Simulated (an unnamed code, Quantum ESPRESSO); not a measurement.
# The work function of Pb(100), 7 layers, level by level, part 2 of 5

How much energy does it take to lift an electron out of Pb(100), 7 layers, and how far do the settings matter?

Quantum ESPRESSO 7.5; plane-wave DFT, PBE, GBRV ultrasoft pseudopotentials; geometry and cross-check by the unnamed code with PAW datasets.

So far. Step 2 (Geometry from the unnamed code): The relaxation lowers the energy by 13 meV an atom. Held were the atoms numbered 3, 4 and 5; the forces quoted are those on the free ones.

### Step 3. SCF with pw.x

One self-consistent run gives the Fermi level and the density from which pp.x builds the potential.

Level of this step: plane-wave DFT, PBE, GBRV ultrasoft pseudopotentials (Quantum ESPRESSO 7.5).

File scf.in:

```
&control
  prefix = 'scf'
  outdir = './out'
  pseudo_dir = './pseudo'
  calculation = 'scf'
  tprnfor = .true.
/
&system
  ibrav = 0
  nat = 7
  ntyp = 1
  ecutwfc = 40
  ecutrho = 200
  occupations = 'smearing'
  smearing = 'mv'
  degauss = 0.02
/
&electrons
  conv_thr = 1e-07
  mixing_beta = 0.4
  electron_maxstep = 120
  mixing_mode = 'local-TF'
/
ATOMIC_SPECIES
  Pb  207.2000  pb_pbe_v1.uspp.F.UPF
CELL_PARAMETERS angstrom
  3.50017856690000 0.00000000000000 0.00000000000000
  0.00000000000000 3.50017856690000 0.00000000000000
  0.00000000000000 0.00000000000000 30.85000000000000
ATOMIC_POSITIONS crystal
  Pb  0.000000000000 0.000000000000 0.251987716734
  Pb  0.500000000000 0.500000000000 0.330137607711
  Pb  0.000000000000 0.000000000000 0.419773095600
  Pb  0.500000000000 0.500000000000 0.500000000000
  Pb  0.000000000000 0.000000000000 0.580226904400
  Pb  0.500000000000 0.500000000000 0.669862393761
  Pb  0.000000000000 0.000000000000 0.748012283665
K_POINTS automatic
  8 8 1 0 0 0
```

Run with:

```bash
$ OMP_NUM_THREADS=1 mpirun -n 4 pw.x -nk 4 -in scf.in > scf.out
```

Output:

```text
Program PWSCF v.7.5 starts
[citation notice left out]

     Parallel version (MPI & OpenMP), running on       4 processor cores
     Number of MPI processes:                 4
     Threads/MPI process:                     1

     MPI processes distributed on     1 nodes
[...]
Current dimensions of program PWSCF are:
     Max number of different atomic species (ntypx) = 10
     Max number of k-points (npk) =  40000
     Max angular momentum in pseudopotentials (lmaxx) =  4
     Message from routine setup:
     using ibrav=0 with symmetry is DISCOURAGED, use correct ibrav instead

     K-points division:     npool     =       4
     Subspace diagonalization in iterative solution of the eigenvalue problem:
     a serial algorithm will be used

     G-vector sticks info
     --------------------
     sticks:   dense  smooth     PW     G-vecs:    dense   smooth      PW
     Sum         697     553    177               121735    87131   14873

     Using Slab Decomposition

     bravais-lattice index     =            0
     lattice parameter (alat)  =       6.6144  a.u.
     unit-cell volume          =    2550.5402 (a.u.)^3
     number of atoms/cell      =            7
     number of atomic types    =            1
     number of electrons       =        98.00
     number of Kohn-Sham states=           59
     kinetic-energy cutoff     =      40.0000  Ry
     charge density cutoff     =     200.0000  Ry
     scf convergence threshold =      1.0E-07
     mixing beta               =       0.4000
     number of iterations used =            8  local-TF  mixing
     Exchange-correlation= SLA  PW   PBE  PBE
                           (   1   4   3   4   0   0   0)

     celldm(1)=   6.614379  celldm(2)=   0.000000  celldm(3)=   0.000000
     celldm(4)=   0.000000  celldm(5)=   0.000000  celldm(6)=   0.000000

     crystal axes: (cart. coord. in units of alat)
               a(1) = (   1.000000   0.000000   0.000000 )
               a(2) = (   0.000000   1.000000   0.000000 )
               a(3) = (   0.000000   0.000000   8.813836 )

     reciprocal axes: (cart. coord. in units 2 pi/alat)
               b(1) = (  1.000000  0.000000  0.000000 )
               b(2) = (  0.000000  1.000000  0.000000 )
               b(3) = (  0.000000  0.000000  0.113458 )

     PseudoPot. # 1 for Pb read from file:
     ./pseudo/pb_pbe_v1.uspp.F.UPF
     Pseudo is Ultrasoft + core correction, Zval = 14.0
     Generated by new atomic code, or converted to UPF format
     Using radial grid of  899 points,  6 beta functions with:
                l(1) =   0
                l(2) =   0
                l(3) =   1
                l(4) =   1
                l(5) =   2
                l(6) =   2
     Q(r) pseudized with  6 coefficients,  rinner =    1.000   1.000   1.000
                                                       1.000   1.000

     atomic species   valence    mass     pseudopotential
     Pb               14.00   207.20000     Pb( 1.00)

     16 Sym. Ops., with inversion, found

   Cartesian axes

     site n.     atom                  positions (alat units)
         1        Pb     tau(   1) = (   0.0000000   0.0000000   2.2209784  )
         2        Pb     tau(   2) = (   0.5000000   0.5000000   2.9097787  )
         3        Pb     tau(   3) = (   0.0000000   0.0000000   3.6998112  )
         4        Pb     tau(   4) = (   0.5000000   0.5000000   4.4069180  )
         5        Pb     tau(   5) = (   0.0000000   0.0000000   5.1140248  )
         6        Pb     tau(   6) = (   0.5000000   0.5000000   5.9040573  )
         7        Pb     tau(   7) = (   0.0000000   0.0000000   6.5928576  )

     number of k points=    15  Marzari-Vanderbilt smearing, width (Ry)=  0.0200
                       cart. coord. in units 2pi/alat
        k(    1) = (   0.0000000   0.0000000   0.0000000), wk =   0.0312500
        k(    2) = (   0.0000000   0.1250000   0.0000000), wk =   0.1250000
        k(    3) = (   0.0000000   0.2500000   0.0000000), wk =   0.1250000
        k(    4) = (   0.0000000   0.3750000   0.0000000), wk =   0.1250000
        k(    5) = (   0.0000000  -0.5000000   0.0000000), wk =   0.0625000
        k(    6) = (   0.1250000   0.1250000   0.0000000), wk =   0.1250000
        k(    7) = (   0.1250000   0.2500000   0.0000000), wk =   0.2500000
        k(    8) = (   0.1250000   0.3750000   0.0000000), wk =   0.2500000
        k(    9) = (   0.1250000  -0.5000000   0.0000000), wk =   0.1250000
        k(   10) = (   0.2500000   0.2500000   0.0000000), wk =   0.1250000
[...]
k(   15) = (  -0.5000000  -0.5000000   0.0000000), wk =   0.0312500

     Dense  grid:   121735 G-vectors     FFT dimensions: (  30,  30, 270)

     Smooth grid:    87131 G-vectors     FFT dimensions: (  27,  27, 240)

     Check: negative core charge=   -0.000007

     Initial potential from superposition of free atoms

     starting charge      97.9835, renormalised to      98.0000

     negative rho (up, down):  1.069E-01 0.000E+00
     Starting wfcs are   63 randomized atomic wfcs

     Self-consistent Calculation

     iteration #  1     ecut=    40.00 Ry     beta= 0.40
     Davidson diagonalization with overlap
     ethr =  1.00E-02,  avg # of iterations =  2.7

     Threshold (ethr) on eigenvalues was too large:
     Diagonalizing with lowered threshold

     Davidson diagonalization with overlap
     ethr =  8.09E-05,  avg # of iterations =  5.2

     negative rho (up, down):  1.055E-01 0.000E+00

     total energy              =   -1149.07206836 Ry
     estimated scf accuracy    <       0.08990155 Ry

     iteration #  2     ecut=    40.00 Ry     beta= 0.40
[...]
negative rho (up, down):  1.046E-01 0.000E+00

[...]
total energy              =   -1149.06152651 Ry
     estimated scf accuracy    <       0.05645477 Ry

     iteration #  3     ecut=    40.00 Ry     beta= 0.40
[...]
negative rho (up, down):  1.059E-01 0.000E+00

[...]
total energy              =   -1149.06576886 Ry
     estimated scf accuracy    <       0.00292871 Ry

     iteration #  4     ecut=    40.00 Ry     beta= 0.40
[...]
negative rho (up, down):  1.071E-01 0.000E+00

[...]
total energy              =   -1149.06552839 Ry
     estimated scf accuracy    <       0.00231201 Ry

     iteration #  5     ecut=    40.00 Ry     beta= 0.40
[...]
negative rho (up, down):  1.062E-01 0.000E+00

[...]
total energy              =   -1149.06553949 Ry
     estimated scf accuracy    <       0.00105043 Ry

     iteration #  6     ecut=    40.00 Ry     beta= 0.40
[...]
negative rho (up, down):  1.058E-01 0.000E+00

[...]
total energy              =   -1149.06559919 Ry
     estimated scf accuracy    <       0.00044931 Ry

     iteration #  7     ecut=    40.00 Ry     beta= 0.40
[...]
negative rho (up, down):  1.080E-01 0.000E+00

[...]
total energy              =   -1149.06581878 Ry
     estimated scf accuracy    <       0.00015454 Ry

     iteration #  8     ecut=    40.00 Ry     beta= 0.40
[...]
negative rho (up, down):  1.100E-01 0.000E+00

[...]
total energy              =   -1149.06590244 Ry
     estimated scf accuracy    <       0.00003989 Ry

     iteration #  9     ecut=    40.00 Ry     beta= 0.40
[...]
negative rho (up, down):  1.094E-01 0.000E+00

[...]
total energy              =   -1149.06593232 Ry
     estimated scf accuracy    <       0.00000588 Ry

     iteration # 10     ecut=    40.00 Ry     beta= 0.40
[...]
negative rho (up, down):  1.093E-01 0.000E+00

[...]
total energy              =   -1149.06593708 Ry
     estimated scf accuracy    <       0.00000086 Ry

     iteration # 11     ecut=    40.00 Ry     beta= 0.40
[...]
negative rho (up, down):  1.094E-01 0.000E+00

[...]
End of self-consistent calculation

          k = 0.0000 0.0000 0.0000 ( 10933 PWs)   bands (ev):

   -12.5215 -12.5090 -12.5017 -12.4752 -12.4293 -12.4088 -12.4048 -12.3990
   -12.3944 -12.3849 -12.3686 -12.3471 -12.3471 -12.3202 -12.3202 -12.3025
   -12.3025 -12.2635 -12.2552 -12.2542 -12.2542 -12.2461 -12.2254 -12.2187
   -12.2144 -12.1944 -12.1357 -12.1357 -12.1308 -12.1230 -12.1182 -12.1134
   -12.1134 -12.0892 -12.0892  -6.7568  -6.4228  -6.1541  -5.2923  -4.1448
    -3.4422  -2.6553   1.7889   2.7989   4.1275   5.7147   7.0871   7.0871
     7.1659   7.4899   7.4899   7.8357   7.8383   7.8383   8.5694   8.6881
     8.8157   8.8157   9.7187

          k = 0.0000 0.1250 0.0000 ( 10941 PWs)   bands (ev):

   -12.4947 -12.4838 -12.4774 -12.4535 -12.4095 -12.3921 -12.3869 -12.3841
   -12.3762 -12.3665 -12.3620 -12.3495 -12.3391 -12.3246 -12.3180 -12.3066
   -12.3047 -12.2824 -12.2697 -12.2438 -12.2386 -12.2353 -12.2350 -12.2331
   -12.2198 -12.2125 -12.1532 -12.1386 -12.1386 -12.1344 -12.1306 -12.1188
   -12.1141 -12.1065 -12.0926  -6.5582  -6.2258  -5.9575  -5.1076  -3.9882
    -3.3158  -2.5791   2.0024   2.8906   4.0142   5.0105   5.6000   5.8733
     6.4357   7.0674   7.3167   7.4171   7.7099   8.0495   8.0746   8.2747
     8.4943   8.9999   9.2633

          k = 0.0000 0.2500 0.0000 ( 10947 PWs)   bands (ev):

   -12.4507 -12.4423 -12.4370 -12.4204 -12.3707 -12.3678 -12.3649 -12.3649
   -12.3445 -12.3430 -12.3330 -12.3230 -12.3227 -12.3218 -12.3167 -12.3106
   -12.2989 -12.2962 -12.2957 -12.2708 -12.2637 -12.2385 -12.2364 -12.2071
   -12.2058 -12.1891 -12.1750 -12.1697 -12.1697 -12.1594 -12.1502 -12.1355
   -12.1124 -12.1075 -12.1037  -5.9658  -5.6417  -5.3780  -4.5770  -3.5709
    -3.0167  -2.4724   2.4044   2.5126   3.0991   3.2335   3.7640   4.1898
     5.1628   5.4906   6.3370   6.8881   7.4559   7.9812   8.3416   8.5206
     8.6488   8.7714   9.2951

          k = 0.0000 0.3750 0.0000 ( 10864 PWs)   bands (ev):

   -12.4182 -12.4139 -12.4107 -12.4041 -12.3842 -12.3789 -12.3688 -12.3636
   -12.3377 -12.3366 -12.3346 -12.3304 -12.3302 -12.3244 -12.3144 -12.3062
   -12.3025 -12.3001 -12.2929 -12.2782 -12.2593 -12.2502 -12.2365 -12.1970
   -12.1782 -12.1689 -12.1580 -12.1519 -12.1410 -12.1334 -12.1287 -12.1283
   -12.1189 -12.1179 -12.1081  -5.0098  -4.7146  -4.4769  -3.8318  -3.1802
    -2.9327  -2.7943   1.2827   1.5297   1.8190   2.2266   2.7000   3.3178
     4.2393   4.4282   5.4847   6.6776   7.4372   7.9303   8.8182   9.0044
     9.2366   9.2911   9.5179

          k = 0.0000-0.5000 0.0000 ( 10890 PWs)   bands (ev):

   -12.4020 -12.4013 -12.3997 -12.3992 -12.3983 -12.3783 -12.3693 -12.3545
   -12.3542 -12.3409 -12.3396 -12.3372 -12.3319 -12.3307 -12.3262 -12.3196
   -12.3157 -12.3103 -12.3081 -12.3030 -12.2716 -12.2442 -12.1950 -12.1687
   -12.1663 -12.1497 -12.1493 -12.1411 -12.1315 -12.1304 -12.1266 -12.1187
   -12.1105 -12.1036 -12.0910  -3.8316  -3.8111  -3.6318  -3.6287  -3.5281
    -3.4929  -3.3797   0.8412   1.0286   1.5171   1.7336   2.2256   2.5635
     3.1875   5.1430   5.9389   6.2874   7.1180   7.5214   8.6668   8.9662
    10.1866  10.3073  10.3244

          k = 0.1250 0.1250 0.0000 ( 10933 PWs)   bands (ev):

   -12.4624 -12.4542 -12.4488 -12.4280 -12.3974 -12.3811 -12.3756 -12.3689
   -12.3649 -12.3560 -12.3519 -12.3491 -12.3262 -12.3212 -12.3139 -12.3095
   -12.3035 -12.2985 -12.2581 -12.2550 -12.2526 -12.2506 -12.2495 -12.2332
   -12.2194 -12.2147 -12.1542 -12.1511 -12.1436 -12.1399 -12.1391 -12.1318
   -12.1304 -12.1166 -12.0910  -6.3601  -6.0298  -5.7624  -4.9253  -3.8340
    -3.1902  -2.4990   2.2144   3.0046   4.0052   4.8466   5.6487   5.7465
     5.9223   6.0333   6.3698   6.7667   7.1050   7.2932   7.7484   8.0918
     8.4575   8.5335   8.6823

[...]
the Fermi energy is     4.6285 ev

!    total energy              =   -1149.06593750 Ry
     estimated scf accuracy    <       0.00000008 Ry
     smearing contrib. (-TS)   =       0.00154398 Ry
     internal energy E=F+TS    =   -1149.06748148 Ry

     The total energy is F=E-TS. E is the sum of the following terms:
     one-electron contribution =   -5006.41058357 Ry
     hartree contribution      =    2554.83198802 Ry
     xc contribution           =    -443.56584379 Ry
     ewald contribution        =    1746.07695785 Ry

     convergence has been achieved in  11 iterations

     negative rho (up, down):  1.094E-01 0.000E+00

     Forces acting on atoms (cartesian axes, Ry/au):

     atom    1 type  1   force =     0.00000000    0.00000000    0.00019490
     atom    2 type  1   force =     0.00000000    0.00000000   -0.00051484
     atom    3 type  1   force =     0.00000000    0.00000000   -0.00554157
     atom    4 type  1   force =     0.00000000    0.00000000    0.00000000
     atom    5 type  1   force =     0.00000000    0.00000000    0.00554157
     atom    6 type  1   force =     0.00000000    0.00000000    0.00051484
     atom    7 type  1   force =     0.00000000    0.00000000   -0.00019490

     Total force =     0.007876     Total SCF correction =     0.000228

[...]
=------------------------------------------------------------------------------=
   JOB DONE.
=------------------------------------------------------------------------------=
```

This step gave:

| Property | Result |
| --- | --- |
| free energy | -15633.8385 eV |
| Fermi energy | 4.628 eV |

The run needed 11 iterations to bring the estimated error under 1e-07 Ry; the largest force on any atom, held or free, is 0.14 eV/Å.

### Step 4. Potential by pp.x

The vacuum level is read from the electrostatic potential (plot_num = 11), averaged over planes.

File pot.in:

```
&inputpp
  prefix = 'scf'
  outdir = './out'
  filplot = 'pot.dat'
  plot_num = 11
/
```

Run with:

```bash
$ OMP_NUM_THREADS=1 mpirun -n 4 pp.x -in pot.in > pot.out
```

Output:

```text
[banner, memory and clock lines left out]
Program POST-PROC v.7.5 starts

          URL

     ./out/scf.save/

     IMPORTANT: XC functional enforced from input :
     Exchange-correlation= PBE
                           (   1   4   3   4   0   0   0)
     Any further DFT definition will be discarded
     Please, verify this is what you really want

     Check: negative core charge=   -0.000007

     negative rho (up, down):  1.094E-01 0.000E+00

     Calling punch_plot, plot_num =  11
     Writing data to file  pot.dat
     Message from routine chdens:
     namelist plot not found or invalid, exiting
```

Numbers from this step:

- work function of the upper face: 3.842 eV
- slope of the potential above: 6.24e-4 eV/Å
- upper vacuum line continued to the top atoms, over the Fermi level: 3.839 eV
- work function of the lower face: 3.842 eV
- slope of the potential below: -4.06e-4 eV/Å
- lower vacuum line continued to the bottom atoms, over the Fermi level: 3.840 eV

The potential energy, planar mean oscillates, so the rows of the table below give means over windows of 2.51 Å about each position, cut where the curve ends. Its maxima inside the range that stand out by 2 % of the span (Å: eV): 9.0: -0.320, 11.5: 1.21, 14.2: 0.0102, 16.7: 0.0102, 19.3: 1.21, 21.8: -0.320. Its minima: 7.8: -13.5, 10.2: -13.5, 12.9: -13.5, 15.4: -13.5, 17.9: -13.5, 20.7: -13.5, 23.1: -13.5.

Electrostatic potential energy of an electron; zero at the Fermi level. Table of potential energy, planar mean by z; means over each step:

```tsv
z (Å)	potential energy, planar mean (eV)
1.25	3.84
3.76	3.83
6.27	0.257
8.79	-6.99
11.29	-4.85
13.80	-6.57
16.31	-6.59
18.82	-5.12
21.33	-6.79
23.84	-4.35
26.35	3.79
28.86	3.84
```

Electrostatic potential energy in the ca plane at fractional y = 0.000, with atoms of Pb within 0.2 Å of it. With pseudopotentials it is smooth inside the atoms' cores, unlike the true potential.

Ten even steps from '0' (-72 eV) to '9' (4 eV), each cell a mean:
```
51003799999998400148999999985100379999999999
75336899999998743478999999997434689999999999
98778999999999887899999999999877899999999999
99999999999999999999999999999999999999999999
99999999999999999999999999999999999999999999
99889999999999988899999999999988999999999999
86557899999999865689999999998655799999999999
63114799999998520258999999986211489999999999
51002699999997300047999999984000279999999999
```
Columns run along c (16.0 Å, from fractional 0.39 to 0.91 of the cell; values clipped at the 3rd and 97th percentile), rows up along a (3.5 Å). Atoms in or near the plane, at fractional coordinates: Pb at (0.42, 0.00), Pb at (0.58, 0.00), Pb at (0.75, 0.00).

The vacuum is flat to 0.6 meV/Å, so its level is well defined. Inside the slab the curve depends on the local part of the pseudopotentials; only the vacuum level has a meaning of its own.

### Step 5. Macroscopic average

average.x takes the planar mean and smooths it over a window of one repeat.

File avg.in:

```
1
pot.dat
1.0
499
3
4.6770721584
```

Run with:

```bash
$ OMP_NUM_THREADS=1 average.x < avg.in > avg.out
```

Output:

```text
[banner, memory and clock lines left out]
Program AVERAGE v.7.5 starts

          URL

     Reading header from file  pot.dat
     Reading data from file  pot.dat
     Output written to file avg.dat

[...]
```

Numbers from this step:

```
average.x's running mean inside the slab, on the run's own zero                  : -1.514 eV
mean potential by an exact Fourier window inside the slab, on the run's own zero : -1.514 eV
```

The potential energy (planar mean) oscillates, so the rows of the table below give means over windows of 2.6 Å about each position, cut where the curve ends. Its maxima inside the range that stand out by 2 % of the span (Å: eV): 9.0: -0.292, 11.6: 1.21, 14.2: 0.00335, 16.7: 0.00290, 19.3: 1.21, 21.9: -0.292. Its minima: 7.8: -13.5, 10.2: -13.5, 13.0: -13.5, 15.5: -13.5, 17.9: -13.5, 20.6: -13.5, 23.1: -13.5.

Electrostatic potential energy of an electron; zero at the Fermi level; window 2.4750 Å. Potential energy against z; means over each step:

```tsv
z (Å)	planar mean (eV)	running mean (eV)
1.30	3.84	3.84
3.90	3.83	3.80
6.50	-1.36	-1.29
9.10	-7.22	-6.69
11.70	-5.00	-5.45
14.30	-6.85	-6.51
16.90	-6.79	-6.49
19.50	-5.04	-5.46
22.10	-7.16	-6.66
24.70	0.856	0.0311
27.30	3.84	3.82
29.90	3.84	3.84
```

Where the running mean is not flat inside, average.x's window, rounded to the grid, doesn't match the spacings there.

[end of part 2 of 5]

[Logs are printed without paths, hosts, clocks, repeated set-up lines and the standing remarks that a program may print on its own settings, such as how far it seeks lower states.]

[Hosts, paths, dates, database ids (printed as entryN), source tags and the programs' standing remarks are cut or masked in the printed files.]

[Maps of the electrostatic potential energy from the unnamed code leave out the sawtooth potential of an applied field or a dipole correction, so their vacuum need not be flat; planar profiles and work functions include it.]
